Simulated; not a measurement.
# MgBrF (1T monolayer (Janus)): band gap by G0W0 on LDA, part 2 of 2

Aim: the quasiparticle gap of MgBrF (1T monolayer (Janus)), starting from LDA.

LDA, then G0W0 on it, plane waves, PAW. Known limits of the many-body steps: finite bands, screening cutoff and k mesh; no spin-orbit coupling in G0W0; screening cutoff under 40 eV in some runs; crude mesh.

So far. Step 2 (Bands along the symmetry lines): Over mesh and path the gap is 2.515 eV, direct, at k = Γ. The program's warnings for this run: xc potential rough in thin density. Step 3 (G0W0 on the 6×6×1 mesh): Over 5 of 7 irreducible mesh points the G0W0 gap is 5.604 eV, direct, at k = Γ. The LDA gap of this run on the mesh is 2.515 eV. The two states that bound the G0W0 gap lie that far apart at the start, so the correction of the gap is 5.604 − 2.515 = +3.089 eV.

In doubt: masses and optical values from hybrid runs of this build are listed as unsure (in some of the runs), which bears on the screening that GW takes from such a start.

## (4) Spin-orbit coupling in LDA

This run has two-component orbitals with spin-orbit coupling.

This step: DFT, LDA with spin-orbit coupling, plane waves, PAW.

File input.yaml:

```yaml
crystal:
  lattice:
    - [3.4137877791, 0.0, 0.0]
    - [-1.7068938896, 2.9564269398, 0.0]
    - [0.0, 0.0, 28.0]
  atoms:
    - { symbol: Mg, position: [0.0, 0.0, 0.5146408325] }
    - { symbol: F, position: [0.3333333333, 0.6666666667, 0.5432973803] }
    - { symbol: Br, position: [0.6666666667, 0.3333333333, 0.4567026197] }
  periodic: [true, true, false]
kpoints:
  mp_grid: { grid: [9, 9, 1] }
  band_path:
    path:
      - [0, 0, 0]
      - [0.5, 0, 0]
      - [0.3333333333333, 0.3333333333333, 0]
      - [0, 0, 0]
    npoints: 10
hamiltonian:
  xc: lda
scf:
  occupations: { method: fixed }
  n_extra_bands: 10
magnetization:
  noncollinear: true
  spin_orbit: true
output:
  eigenvalues: true
  write_density: true
  write_potential: true
  elf: true
  volumetric_format: npy
```

Run with:

```bash
$ dft run input.yaml --threads 4 --pin off --max-ram 13824MiB --backend cpu --events-out ev --progress --plain --runs-dir out
```

Numbers of over 12 decimals in the logs are rounded to 6 here.

The program printed:

```text
[...]
non-collinear run that drives no moment, with spin-orbit: no starting moment large enough to seed its density (crystal.atoms[].spin), no starting occupations that ask for one, no magnetisation constraint and no magnetic field, so the semilocal B_xc is pinned to zero
Crystal: 3 atoms, lattice volume = 282.593 Å³
Basis set: ecut = 420 eV, 5517 PW (Γ)
Bands: 34, of which v1, the nominal top of the filled ones, is band 24 counted from 1 (23 counted from 0)
Symmetry: 6 space group operations + 6 with time reversal
[...]
k-points: 12 of 81 (time reversal used)
Projection manifold: j_resolved (fully-relativistic pseudo-atomic orbitals)
[...]
SCF iter   1: F=—  HF=-5394.540890 eV  |F-HF|=—  |Δ(HF+E_count)|=         —  Δρ=2.91e-2  dr2=2.63e0  dr2_m=0.00e0 (ungated)  ethr=3.10e-3  |M|=0.00e0 ∫|m|=0.00e0 μB  |m|>n=0.0e0 m-floor=0.0e0 τ_xc=0.0e0  β_m=0.30  ⟨swp⟩=11.5  Hψ=2316  notcnv=0  defer=79
[...]
SCF iter   9: F=-5393.650124 eV  HF=-5393.650124 eV  |F-HF|=2.99e-8  |Δ(HF+E_count)|=   8.27e-8  Δρ=4.86e-6  dr2=3.40e-8  dr2_m=0.00e0 (ungated)  ethr=4.17e-10  |M|=0.00e0 ∫|m|=0.00e0 μB  |m|>n=0.0e0 m-floor=0.0e0 τ_xc=0.0e0  ⟨swp⟩=26.9  Hψ=3600  notcnv=0
SCF 1 converged in 9 iterations: F = -5393.650124 eV  dr2 = 3.40e-8
[...]
SCF converged after 9 iterations
Magnetization: |M| = 0.0000 μB,  M = (+0.0000, +0.0000, +0.0000) μB
Absolute magnetization: 0.0000 μB (∫|m|)
  site 0: m = (+0.0000, +0.0000, +0.0000) μB, |m| = 0.0000 μB  (R = 0.88 Å)
  site 1: m = (+0.0000, +0.0000, +0.0000) μB, |m| = 0.0000 μB  (R = 0.88 Å)
  site 2: m = (+0.0000, +0.0000, +0.0000) μB, |m| = 0.0000 μB  (R = 1.05 Å)
Free energy (F): -5393.650124 eV
[...]
Internal energy: -5393.650124 eV  (E = F + TS)
E sigma→0 (E₀):  -5393.650124 eV
Fermi energy:    -5.536095 eV
[...]
--- Band table (eV; the first three rows and the last of 12) ---
  k-point 0: bands = [... 20 lower, -5.9367, -5.9367, -5.5361, -5.5361, -3.2145, -3.2145, -0.7760 (-0.8462°?), -0.7760 (-0.8462°?), ... 6 higher]
  k-point 1: bands = [... 20 lower, -6.5341, -6.4908, -5.8303, -5.8213, -2.9325, -2.9067, -0.5567 (-0.6304°?), -0.5542 (-0.6291°?), ... 6 higher]
  k-point 2: bands = [... 20 lower, -7.8405, -7.8047, -6.1900, -6.1846, -2.1857, -2.1581, 0.0746 (0.0051°?), 0.0784 (0.0070°?), ... 6 higher]
  k-point 11: bands = [... 20 lower, -8.7602, -8.4896, -7.6065, -7.5975, 0.6443, 0.6647, 1.5319, 1.5404, ... 6 higher]
  ° read free of the cell's end (the report's vacuum.weakly_bound_levels)
[...]
```

Wall time 21 s (4 threads of Arm Neoverse V1, shared host); peak memory 1.1 GiB.

Numbers from this step:

* filled bands: 24
* gap: 2.322 eV
* valence top at: Γ
* conduction bottom at: Γ
* least direct gap: 2.322 eV
* cell height: 28.00 Å
* thickness between outer atoms: 2.425 Å
* ionisation potential (top face): 4.728 eV
* electron affinity (top face): 2.406 eV

Over mesh and path the gap is 2.322 eV, direct, at k = Γ. LDA+SOC against LDA: 2.322 − 2.515 = −0.193 eV. The runs also differ in mesh (6×6×1 and 9×9×1), so how much of this comes from spin-orbit coupling alone is not known. The program's warnings for this run: xc potential rough in thin density.

## (5) The runs together

Each gap is the least one over the points named; times are wall times on shared hosts, not benchmarks. A G0W0 time includes the run's own self-consistent start. Rows marked * are further runs, not shown as steps, whose inputs differ from the G0W0 step on the same start in the columns given; solver thresholds can differ too.

```tsv
level	mesh	files, cutoff	bands summed, screening	points	gap (eV)	valence top	conduction bottom	least direct gap (eV)	time
LDA	6×6×1	soft_2 PAW, 420 eV	-	mesh and path	2.515	Γ	Γ	2.515	3 s
LDA+SOC	9×9×1	soft_2 PAW, 420 eV	-	mesh and path	2.322	Γ	Γ	2.322	21 s
G0W0@LDA*	6×6×1	soft_2 PAW, 420 eV	73, 21 eV	5 of 7 irreducible mesh points	5.380	Γ	Γ	5.380	11 s
G0W0@LDA*	6×6×1	soft_2 PAW, 420 eV	186, 42 eV	5 of 7 irreducible mesh points	5.418	Γ	Γ	5.418	33 s
G0W0@LDA	6×6×1	soft_2 PAW, 420 eV	387, 70 eV	5 of 7 irreducible mesh points	5.604	Γ	Γ	5.604	2.2 min
G0W0@LDA*	6×6×1	soft_2 PAW, 420 eV	702, 105 eV	5 of 7 irreducible mesh points	5.814	Γ	Γ	5.814	8.6 min
G0W0@LDA*	9×9×1	soft_2 PAW, 420 eV	186, 42 eV	9 of 12 irreducible mesh points	5.432	Γ	Γ	5.432	1.8 min
G0W0@LDA*	3×3×1	soft_2 PAW, 420 eV	186, 42 eV	2 of 3 irreducible mesh points	5.057	Γ	Γ	5.057	9.4 s
```

## (6) Outcome

| Item | Value |
| --- | --- |
| LDA gap over mesh and path | 2.515 eV, direct, at k = Γ |
| G0W0@LDA gap over 5 of 7 irreducible mesh points | 5.604 eV, direct, at k = Γ |
| LDA+SOC gap over mesh and path | 2.322 eV |
| GW settings | 6×6×1 mesh, 375 empty bands, screening to 70 eV |
| known limits | finite bands, screening cutoff and k mesh; no spin-orbit coupling in G0W0; screening cutoff under 40 eV in some runs; crude mesh |

What this shows: Over 5 of 7 irreducible mesh points the G0W0 gap is 5.604 eV, direct, at k = Γ. The LDA gap of this run on the mesh is 2.515 eV. The two states that bound the G0W0 gap lie that far apart at the start, so the correction of the gap is 5.604 − 2.515 = +3.089 eV. The valence state moves by −7.180 − (−5.732) = −1.448 eV and the conduction state by −1.577 − (−3.217) = +1.640 eV, on the run's own scale; with 73 bands the edge states move by −0.997 and +1.868 eV, so the split between the edges depends on the bands and cutoff. Both edges that LDA shows over mesh and path lie at k points where levels were corrected. Levels at other points were not corrected, so a lower G0W0 gap elsewhere in the zone is not ruled out. From 73 bands and 21 eV to 702 bands and 105 eV the gap moves by 5.814 − 5.380 = +0.434 eV (rung by rung 5.380, 5.418, 5.604, 5.814 eV); bands and screening cutoff rise together, so their parts are not told apart. A line in one over the bands through the two highest rungs gives 5.814 + (5.814 − 5.604) × 387 / (702 − 387) = 6.072 eV, and through the pair below 5.604 + (5.604 − 5.418) × 186 / (387 − 186) = 5.776 eV. The two differ by 0.296 eV, not under the 0.030 eV asked, so the law does not hold well over these rungs and the limit is not known. With the 9×9×1 mesh in place of the 6×6×1 mesh and all else as in the G0W0@LDA row with 186 bands, the gap differs by 5.432 − 5.418 = +0.014 eV, and that of the start by 2.517 − 2.515 = +0.002 eV. With the 3×3×1 mesh in place of the 6×6×1 mesh and all else as in the G0W0@LDA row with 186 bands, the gap differs by 5.057 − 5.418 = −0.361 eV, and that of the start by 2.468 − 2.515 = −0.047 eV. G0W0 on other starts in this series, not shown as steps and not all at these settings: 5.883 eV on HSE06 (6×6×1, soft_2 PAW, 186 bands, 42 eV). LDA+SOC against LDA: 2.322 − 2.515 = −0.193 eV. The runs also differ in mesh (6×6×1 and 9×9×1), so how much of this comes from spin-orbit coupling alone is not known. What spin-orbit coupling does to the G0W0 levels was not computed, so no sum with the G0W0 gap is formed. The G0W0 runs are scalar-relativistic. G0W0 is shown with one set of atomic data (soft_2 PAW), so the error from the files is not known here. A screening cutoff under 40 eV is crude: G0W0@LDA with 73 bands at 21 eV. The 3×3×1 mesh is crude for this cell: the images of its supercell lie only 10 Å apart.

[Paths, hosts, dates, memory and timing lines, banners, echoed tables and standing remarks are left out of the program output.]

[Logs are printed without paths, hosts, clocks, repeated set-up lines and the standing remarks that a program may print on its own settings, such as how far it seeks lower states.]

[Runs of the session that timed out or met a known fault of the program may be left out.]

[Cells called generated may have been cut or substituted from an entry of the Crystallography Open Database or the Materials Project.]

[Hosts, paths, dates, database ids (printed as entryN), source tags and the programs' standing remarks are cut or masked in the printed files.]
